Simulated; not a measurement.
# Simulated STM of silicene, 2 layers, AA

Aim: Tersoff-Hamann images and vacuum spectra of silicene, 2 layers, AA.

Method: plane-wave DFT, LDA, built-in PAW, in the first sound run; inputs show where later runs differ.

**1. The starting structure**

The cell holds 4 atoms: 4 Si. Cell: a = 3.870 Å, b = 3.870 Å, c = 38.800 Å, α = 90.0°, β = 90.0°, γ = 120.0°. Vacuum lies along c.

**2. Relaxation**

The starting cell is a guess, so the in-plane lattice and the atoms are relaxed first, with the slab cut off from its images along the normal.

input.yaml

```yaml
crystal:
  lattice:
    - [3.87, 0.0, 0.0]
    - [-1.935, 3.3515183126, 0.0]
    - [0.0, 0.0, 38.8000000004]
  atoms:
    - { symbol: Si, position: [0.6666666667, 0.3333333333, 0.449742268] }
    - { symbol: Si, position: [0.3333333333, 0.6666666667, 0.4613402062] }
    - { symbol: Si, position: [0.6666666667, 0.3333333333, 0.5386597938] }
    - { symbol: Si, position: [0.3333333333, 0.6666666667, 0.550257732] }
  periodic: [true, true, false]
kpoints:
  mp_grid: { grid: [8, 8, 1] }
hamiltonian:
  xc: lda
scf:
  occupations: { method: fermi_dirac, width: 0.05 }
  convergence: { dr2_threshold: 1.0e-09 }
relax:
  f_tol: 0.015
  max_steps: 90
  cell: {}
output:
  write_potential: true
  write_density: true
  volumetric_format: npy
```

Run with:

```
dft run input.yaml --threads 2 --pin off --max-ram 3072MiB --backend cpu --events-out ev --progress --plain --runs-dir out
```

Numbers of over 12 decimals in the logs are rounded to 6 here.

The program printed:

```text
Warning: relax.cell: scf.convergence.dr2_threshold = 1e-9 eV is looser than the 2.07028621612e-10 eV advised for a relaxation that steers and ends on the stress (1e-10 eV for each atom of the cell: 4, times the square of relax.cell.stress_2d_tol = 0.05 N/m over 13.9 Å (the atoms' height at the walk's start and 5 Å past either face), 3.597e-2 GPa, over a crystal's default 0.05). What an SCF threshold leaves in a stress goes as its square root, and in the free energy as the threshold itself, and one threshold admits the most on a small cell: [figures from the program's tests cut] Set scf.convergence.dr2_threshold to 2.07028621612e-10 eV or tighter. [rest of the remark cut]
Engine: dft, aarch64-unknown-linux-gnu
Pseudopotentials: kind: paw
Pseudopotential: Si, paw, valence charge 4, recommended cutoff 420 eV (normal), Si.paw
Functional definition: SPW92
  exchange = slater_x
  correlation = pw_c
Crystal: 4 atoms, lattice volume = 503.251 Å³
Basis set: ecut = 420 eV, 9921 PW (Γ)
Bands: 12, of which v1, the nominal top of the filled ones, is band 8 counted from 1 (7 counted from 0)
Symmetry: 12 space group operations
Space group: P-3m1 (ITA 164), of the structure as read, at distance tolerance 8.0e-5 Å
k-points: 10 of 64
Non-local potential: Si, projectors of the file, l = 0: 2, l = 1: 2, l = 2: 2
PAW form: soft (Blöchl's): semilocal exchange-correlation on the pseudo side does not see the compensation charge
PAW frozen core: Si, regenerated for the run's functional, and the local potential with it (the file was generated under x = pbe(κ = 0.804, μ = 0.219515), c = pbe(β = 0.066725))
PAW one-centre angular grid: Si, 110 points (default); XC on 64 Gauss nodes
Initial density: superposition of atomic densities (neutral atoms: chi_scale 0, normalization atom), corrected by the library's trained network
Initial wavefunctions: pseudopotential atomic-orbital guess
Functional: x = slater, c = lda
SCF iter   1: F=—  HF=-2431.731592 eV  |F-HF|=—  |Δ(HF+E_count)|=         —  Δρ=1.72e-3  dr2=1.67e-2  ethr=1.77e-3  ⟨swp⟩=13.5  Hψ=1425  notcnv=0
preconditioner: auto → LDOS  [metal: Δε(μ)=0.128 eV  Ē_g=7.026 eV  σ=0.050 eV  W_gap=0.47  n_scr=18 (ndim 8)  ℏωp=6.6 eV  f_vac=0.773  D(μ)=2.24/eV (n_scr^D=10)  β→1.0]
SCF iter   2: F=—  HF=-2431.730960 eV  |F-HF|=—  |Δ(HF+E_count)|=   6.32e-4  Δρ=4.51e-4  dr2=1.93e-3  ethr=1.04e-4  ⟨swp⟩=3.5  Hψ=368  notcnv=0
SCF iter   3: F=—  HF=-2431.730886 eV  |F-HF|=—  |Δ(HF+E_count)|=   7.41e-5  Δρ=1.58e-4  dr2=3.11e-4  ethr=1.21e-5  ⟨swp⟩=3.2  Hψ=249  notcnv=0
SCF iter   4: F=—  HF=-2431.730831 eV  |F-HF|=—  |Δ(HF+E_count)|=   5.48e-5  Δρ=3.19e-5  dr2=1.39e-5  ethr=1.94e-6  ⟨swp⟩=2.9  Hψ=235  notcnv=0
SCF iter   5: F=—  HF=-2431.730831 eV  |F-HF|=—  |Δ(HF+E_count)|=   3.37e-7  Δρ=8.80e-6  dr2=9.11e-7  ethr=8.71e-8  ⟨swp⟩=2.7  Hψ=234  notcnv=0
SCF iter   6: F=—  HF=-2431.730834 eV  |F-HF|=—  |Δ(HF+E_count)|=   2.91e-6  Δρ=1.29e-6  dr2=1.88e-8  ethr=5.70e-9  ⟨swp⟩=2.8  Hψ=241  notcnv=0
SCF iter   7: F=—  HF=-2431.730834 eV  |F-HF|=—  |Δ(HF+E_count)|=   1.95e-8  Δρ=4.45e-7  dr2=2.19e-9  ethr=1.17e-10  ⟨swp⟩=3.4  Hψ=256  notcnv=0
SCF iter   8: F=-2431.730834 eV  HF=-2431.730834 eV  |F-HF|=2.27e-10  |Δ(HF+E_count)|=  6.14e-11  Δρ=1.01e-7  dr2=8.00e-11  ethr=6.25e-12  ⟨swp⟩=10.9  Hψ=912  notcnv=0
SCF 1 converged in 8 iterations: F = -2431.730834 eV  dr2 = 8.00e-11
  greatest PAW one-centre occupation: 0.656 electrons in one spin orbital (limit 2), on the Si atom at site 2 (counted from 0), in its partial waves of l = 0
relax step   1: F+E_penalty+E_count = -2431.73083354 eV  Δ(F+E_penalty+E_count) = +0.000e0 eV  max|allowed force component| = 4.754e-1 eV/Å  Δτ_max = 0.0000 Å  P = -1.765 N/m  Ω = 503.251 Å³  fix = [c, alpha, beta]  reactions: c -0.000 N/m  (8 SCF iters, accepted)
Crystal: 4 atoms, lattice volume = 496.690 Å³
Basis set: ecut = 420 eV, 9693 PW (Γ)
Initial density: handed on by an earlier stage of this run
Initial wavefunctions: those handed on with the density
iter 1 solved again at ethr=1.15e-3 eV; its pass at ethr=3.10e-3 eV (dr2=1.84e-1 eV) is discarded
SCF iter   1: F=—  HF=-2432.009141 eV  |F-HF|=—  |Δ(HF+E_count)|=         —  Δρ=4.50e-3  dr2=1.94e-1  ethr=1.15e-3  ⟨swp⟩=1.3  Hψ=1589  notcnv=0
preconditioner: auto → LDOS  [insulator: Δε(μ)=0.147 eV  Ē_g=7.181 eV  σ=0.050 eV  W_gap=0.62  n_scr=18 (ndim 8)  ℏωp=6.7 eV  f_vac=0.776  D(μ)=1.54/eV (n_scr^D=8)  ε∞_Penn≈1.9  β→1.0]
SCF iter   2: F=—  HF=-2431.987250 eV  |F-HF|=—  |Δ(HF+E_count)|=   2.19e-2  Δρ=1.97e-3  dr2=6.34e-2  ethr=1.15e-3  ⟨swp⟩=4.2  Hψ=303  notcnv=0
SCF iter   3: F=—  HF=-2431.974449 eV  |F-HF|=—  |Δ(HF+E_count)|=   1.28e-2  Δρ=4.29e-4  dr2=1.98e-3  ethr=3.96e-4  ⟨swp⟩=4.0  Hψ=296  notcnv=0
SCF iter   4: F=—  HF=-2431.973830 eV  |F-HF|=—  |Δ(HF+E_count)|=   6.19e-4  Δρ=8.79e-5  dr2=5.93e-5  ethr=1.24e-5  ⟨swp⟩=2.9  Hψ=254  notcnv=0
SCF iter   5: F=—  HF=-2431.973836 eV  |F-HF|=—  |Δ(HF+E_count)|=   6.49e-6  Δρ=1.43e-5  dr2=8.29e-7  ethr=3.71e-7  ⟨swp⟩=3.1  Hψ=249  notcnv=0
SCF iter   6: F=—  HF=-2431.973840 eV  |F-HF|=—  |Δ(HF+E_count)|=   4.02e-6  Δρ=2.00e-6  dr2=2.54e-8  ethr=5.18e-9  ⟨swp⟩=3.2  Hψ=240  notcnv=0
SCF iter   7: F=-2431.973840 eV  HF=-2431.973840 eV  |F-HF|=4.82e-10  |Δ(HF+E_count)|=   6.98e-8  Δρ=1.80e-7  dr2=2.49e-10  ethr=6.25e-12  ⟨swp⟩=10.7  Hψ=1146  notcnv=0
SCF 2 converged in 7 iterations: F = -2431.973840 eV  dr2 = 2.49e-10
  greatest PAW one-centre occupation: 0.658 electrons in one spin orbital (limit 2), on the Si atom at site 3 (counted from 0), in its partial waves of l = 0
relax step   2: F+E_penalty+E_count = -2431.97384033 eV  Δ(F+E_penalty+E_count) = -2.430e-1 eV  max|allowed force component| = 6.214e-1 eV/Å  Δτ_max = 0.1947 Å  P = -0.677 N/m  Ω = 496.690 Å³  energy of the carried Pulay correction = +3.067e-4 eV  fix = [c, alpha, beta]  reactions: c -0.000 N/m  (7 SCF iters, accepted)
Crystal: 4 atoms, lattice volume = 491.205 Å³
Basis set: ecut = 420 eV, 9561 PW (Γ)
iter 1 solved again at ethr=1.77e-3 eV; its pass at ethr=3.10e-3 eV (dr2=2.83e-1 eV) is discarded
SCF iter   1: F=—  HF=-2432.267471 eV  |F-HF|=—  |Δ(HF+E_count)|=         —  Δρ=4.62e-3  dr2=2.95e-1  ethr=1.77e-3  ⟨swp⟩=1.4  Hψ=1611  notcnv=0
preconditioner: auto → LDOS  [metal: Δε(μ)=0.107 eV  Ē_g=7.411 eV  σ=0.050 eV  W_gap=0.40  n_scr=18 (ndim 8)  ℏωp=6.7 eV  f_vac=0.782  D(μ)=2.91/eV (n_scr^D=12)  β→1.0]
SCF iter   2: F=—  HF=-2432.231294 eV  |F-HF|=—  |Δ(HF+E_count)|=   3.62e-2  Δρ=2.60e-3  dr2=7.32e-2  ethr=1.77e-3  ⟨swp⟩=4.1  Hψ=287  notcnv=0
[...]
[... from here on, the SCF cycles and remarks between the steps are left out ...]
relax step   4: F+E_penalty+E_count = -2432.30168524 eV  Δ(F+E_penalty+E_count) = -8.709e-2 eV  max|allowed force component| = 3.367e-1 eV/Å  Δτ_max = 0.1948 Å  P = -1.235 N/m  Ω = 492.721 Å³  energy of the carried Pulay correction = +4.941e-4 eV  fix = [c, alpha, beta]  reactions: c -0.000 N/m  (9 SCF iters, accepted)
relax step   5: F+E_penalty+E_count = -2432.33551988 eV  Δ(F+E_penalty+E_count) = -3.383e-2 eV  max|allowed force component| = 4.489e-1 eV/Å  Δτ_max = 0.1938 Å  P = -3.299 N/m  Ω = 485.318 Å³  energy of the carried Pulay correction = +8.478e-4 eV  fix = [c, alpha, beta]  reactions: c -0.000 N/m  (8 SCF iters, accepted)
relax step   6: F+E_penalty+E_count = -2432.40109294 eV  Δ(F+E_penalty+E_count) = -6.557e-2 eV  max|allowed force component| = 1.712e-1 eV/Å  Δτ_max = 0.0619 Å  P = -1.083 N/m  Ω = 474.333 Å³  energy of the carried Pulay correction = +1.383e-3 eV  fix = [c, alpha, beta]  reactions: c -0.000 N/m  (8 SCF iters, accepted)
relax step   7: F+E_penalty+E_count = -2432.40328845 eV  Δ(F+E_penalty+E_count) = -2.196e-3 eV  max|allowed force component| = 3.347e-1 eV/Å  Δτ_max = 0.0778 Å  P = +1.139 N/m  Ω = 452.329 Å³  energy of the carried Pulay correction = +2.491e-3 eV  fix = [c, alpha, beta]  reactions: c +0.000 N/m  (8 SCF iters, accepted)
relax step   8: F+E_penalty+E_count = -2432.43350592 eV  Δ(F+E_penalty+E_count) = -3.022e-2 eV  max|allowed force component| = 9.565e-3 eV/Å  Δτ_max = 0.0565 Å  P = -0.042 N/m  Ω = 460.905 Å³  energy of the carried Pulay correction = +2.053e-3 eV  fix = [c, alpha, beta]  reactions: c -0.000 N/m  (8 SCF iters, accepted)
relax step   9: F+E_penalty+E_count = -2432.43253032 eV  Δ(F+E_penalty+E_count) = +9.756e-4 eV  max|allowed force component| = 9.188e-3 eV/Å  Δτ_max = 0.0000 Å  P = -0.066 N/m  Ω = 460.905 Å³  fix = [c, alpha, beta]  reactions: c -0.000 N/m  stress off target by 6.56e-2 N/m on what of the cell is left free  SCF on the basis re-selected at this cell (its energy is not comparable with the rows above)  (4 SCF iters)
relax step  10: F+E_penalty+E_count = -2432.43258475 eV  Δ(F+E_penalty+E_count) = -5.444e-5 eV  max|allowed force component| = 4.057e-3 eV/Å  Δτ_max = 0.0015 Å  P = +0.004 N/m  Ω = 460.516 Å³  energy of the carried Pulay correction = +1.658e-5 eV  fix = [c, alpha, beta]  reactions: c +0.000 N/m  (5 SCF iters, accepted)
iter 1 solved again at ethr=1.38e-6 eV; its pass at ethr=3.10e-3 eV (dr2=2.21e-4 eV) is discarded
SCF iter   1: F=—  HF=-2432.432572 eV  |F-HF|=—  |Δ(HF+E_count)|=         —  Δρ=9.02e-7  dr2=5.96e-9  ethr=1.38e-6  ⟨swp⟩=5.1  Hψ=1981  notcnv=0
eigensolver tolerance schedule: the retry pair's looser diagonalisation over-reported the residual by 37053.68 of it (diagonalisation noise at an unbounded share of the residual, at the tolerance the schedule requests for it); recorded, not acted on — ethr = c·dr2/N_el stays at c = 1.0e-1
preconditioner: auto → LDOS  [insulator: Δε(μ)=0.251 eV  Ē_g=7.424 eV  σ=0.050 eV  W_gap=0.78  n_scr=18 (ndim 8)  ℏωp=6.9 eV  f_vac=0.778  D(μ)=0.70/eV (n_scr^D=6)  ε∞_Penn≈1.9  β→1.0]
SCF iter   2: F=—  HF=-2432.432571 eV  |F-HF|=—  |Δ(HF+E_count)|=   4.02e-7  Δρ=1.45e-6  dr2=3.83e-8  ethr=3.73e-11  ⟨swp⟩=6.3  Hψ=501  notcnv=0
SCF iter   3: F=—  HF=-2432.432571 eV  |F-HF|=—  |Δ(HF+E_count)|=   7.25e-9  Δρ=5.76e-7  dr2=2.03e-9  ethr=3.73e-11  ⟨swp⟩=2.9  Hψ=247  notcnv=0
SCF iter   4: F=—  HF=-2432.432571 eV  |F-HF|=—  |Δ(HF+E_count)|=  2.64e-10  Δρ=3.63e-7  dr2=1.13e-9  ethr=1.27e-11  ⟨swp⟩=1.4  Hψ=138  notcnv=0
SCF iter   5: F=-2432.432571 eV  HF=-2432.432571 eV  |F-HF|=1.42e-10  |Δ(HF+E_count)|=  1.79e-10  Δρ=1.49e-7  dr2=1.92e-10  ethr=6.25e-12  ⟨swp⟩=15.9  Hψ=1177  notcnv=0
SCF 11 converged in 5 iterations: F = -2432.432571 eV  dr2 = 1.92e-10
relax step  11: F+E_penalty+E_count = -2432.43257118 eV  Δ(F+E_penalty+E_count) = +1.357e-5 eV  max|allowed force component| = 4.066e-3 eV/Å  Δτ_max = 0.0000 Å  P = +0.004 N/m  Ω = 460.516 Å³  fix = [c, alpha, beta]  reactions: c +0.000 N/m  stress off target by 3.78e-3 N/m on what of the cell is left free  SCF on the basis re-selected at this cell (its energy is not comparable with the rows above)  (5 SCF iters)
basis re-selected at this cell: Δ(F+E_penalty+E_count) = +1.357e-5 eV, ΔP = -0.000 N/m vs the last step (what re-selecting the basis moved, of the pressure what is left beyond the Pulay correction that the steps carried, after the strain that the cell walked since its last selection, with what the two solves' SCF thresholds leave and, on support functions, any second-order correction that the steps lacked; it is no m [...]
WARN: The output density's exchange-correlation potential varies sharply where the density is thin. Do not read a vacuum level from v_tot or v_xc, or from such a field of the output density. On a cell that repeats whose density bears no net charge and no dipole along the vacuum's axis use v_es (v_loc + v_h of the components); under efield.dipole_correction with no amplitude use v_es + v_field, which holds any externa [...]
SCF converged after 5 iterations
Free energy (F): -2432.432571 eV
Harris-Foulkes:  -2432.432571 eV  (|F-HF|=1.42e-10)
Internal energy: -2432.426470 eV  (E = F + TS)
E sigma→0 (E₀):  -2432.429521 eV
Entropy (-TS):   -0.006101 eV (-1.525 meV/atom)
Fermi energy:    -4.909237 eV
--- Per-component energies (eV) ---
  E_band       = -160.847986
  E_kinetic    = 161.471402
  E_local      = -15582.301647  (includes V_loc(G=0)·N_el)
  E_nonlocal   = 108.363318
  E_hartree    = 7675.116573
  E_xc         = -219.189219
  E_vxc        = -188.279942  (∫ρ·V_xc dr)
  E_paw        = -1943.341781  (= ΣΔE_a)
  E_vpaw       = -10.334827  (= ΣTr[D̂ρ^β])
  E_aug_tail   = 0.000024  (compensation charges beyond the density's cutoff)
  E_ewald      = 7367.117536
  E_core_change = 0.337323  (= ΣΔE_core)
  E_smearing   = -0.006101  (= −TS)
  E_closure    = -0.000000  (closes the sum)
  Σ components = -2432.432571   (vs F -2432.432571, Δ=0.00e0)
--- Forces (eV/Å), atoms counted from 1 ---
  atom   1  Si    -0.00000000     0.00000000    -0.00029881
  atom   2  Si     0.00000000    -0.00000000     0.00406587
  atom   3  Si     0.00000000     0.00000000    -0.00406587
  atom   4  Si    -0.00000000    -0.00000000     0.00029881
  max |Σ_I F_I| component: 7.40e-17 eV/Å
--- 2D stress c σ (N/m, compression-positive) ---
        0.003781       0.000000      -0.000000
        0.000000       0.003781      -0.000000
       -0.000000      -0.000000       0.000000
  P = ½ c Tr σ = 0.0038 N/m
--- Band table (eV; the first three rows and the last of 10) ---
  k-point 0: bands = [... 4 lower, -6.4694, -6.3299, -4.6865, -4.3610, -4.3610, -3.1201, -2.5035, -2.5035]
  k-point 1: bands = [... 4 lower, -6.8633, -6.1652, -5.7720, -4.7300, -3.7997, -2.7737, -2.2021, -1.7228]
  k-point 2: bands = [... 4 lower, -7.8769, -7.5307, -5.7654, -5.3661, -4.4241, -2.7704, -2.3910, -1.4159]
  k-point 9: bands = [... 4 lower, -10.3390, -8.0570, -7.4327, -6.6545, -3.1160, -2.7266, -2.2753, -1.0267]
  the weakly bound empty levels are not read free of the cell's end (no_gap_told)
--- Relaxed structure (9 steps of the walk, 9 accepted, 2 SCFs on fresh bases) ---
  F+E_penalty+E_count = -2432.43257118 eV   max|allowed force component| = 4.066e-3 eV/Å   (the final SCF, on the basis selected at the relaxed cell)
  cell:  # Å, volume = 460.5164 Å³
    - [3.702042, 0, 0]
    - [-1.851021, 3.206063, 0]
    - [0, 0, 38.8000000004]
  atoms:
    - { symbol: Si, position: [0.666667, 0.333333, 0.453441] }
    - { symbol: Si, position: [0.333333, 0.666667, 0.478464] }
    - { symbol: Si, position: [0.666667, 0.333333, 0.521536] }
    - { symbol: Si, position: [0.333333, 0.666667, 0.546559] }
```

The job ended after 68 s (2 threads of Arm Neoverse N1, shared host; peak memory 0.52 GiB).

Relaxation path:

| step | energy less that of the first step (eV) | largest force component (eV/Å) | volume (Å³) |
| --- | --- | --- | --- |
| 1 | 0.0000 | 0.4754 | 503.25 |
| 2 | -0.2430 | 0.6213 | 496.69 |
| 3 | -0.4838 | 0.6160 | 491.20 |
| 4 | -0.5709 | 0.3367 | 492.72 |
| 5 | -0.6047 | 0.4489 | 485.32 |
| 6 | -0.6703 | 0.1712 | 474.33 |
| 7 | -0.6725 | 0.3347 | 452.33 |
| 8 | -0.7027 | 0.0096 | 460.90 |
| 9* | -0.7017 | 0.0092 | 460.90 |
| 10 | -0.7018 | 0.0041 | 460.52 |
| 11* | -0.7017 | 0.0041 | 460.52 |

Relaxation steps marked * repeat the geometry before them on a plane-wave basis chosen anew for their cell, so energy and pressure can jump there.

Forces are held to the 12 operations that the run works with; a distortion that breaks them can't arise in this run.

| cell as run | before | after | change |
| --- | --- | --- | --- |
| a (Å) | 3.870 | 3.702 | -4.3 % |
| b (Å) | 3.870 | 3.702 | -4.3 % |

The atoms that moved most (Å, along periodic axes as changes of fractional coordinates times the final cell, across vacuum about the mean position):

| atom | dx | dy | dz | length |
| --- | --- | --- | --- | --- |
| Si3 | 0.000 | 0.000 | -0.664 | 0.664 |
| Si2 | 0.000 | 0.000 | 0.664 | 0.664 |
| Si1 | 0.000 | 0.000 | 0.144 | 0.144 |
| Si4 | 0.000 | 0.000 | -0.144 | 0.144 |

Final coordinates:

```cif
data_structure
_symmetry_space_group_name_H-M 'P 1'
_symmetry_Int_Tables_number 1
_cell_length_a 3.7020
_cell_length_b 3.7020
_cell_length_c 38.8000
_cell_angle_alpha 90.000
_cell_angle_beta 90.000
_cell_angle_gamma 120.000
_cell_volume 460.52
loop_
_atom_site_label
_atom_site_type_symbol
_atom_site_fract_x
_atom_site_fract_y
_atom_site_fract_z
_atom_site_occupancy
Si1 Si 0.66667 0.33333 0.45344 1
Si2 Si 0.33333 0.66667 0.47846 1
Si3 Si 0.66667 0.33333 0.52154 1
Si4 Si 0.33333 0.66667 0.54656 1
```

Numbers from this step:

```
energy at zero smearing : -2432.4295 eV
```

The lattice constant a goes from 3.870 to 3.702 Å.

[end of part 1 of 4]

[Logs are printed without paths, hosts, clocks, repeated set-up lines and the standing remarks that a program may print on its own settings, such as how far it seeks lower states.]

[Hosts, paths, dates, database ids (printed as entryN), source tags and the programs' standing remarks are cut or masked in the printed files.]
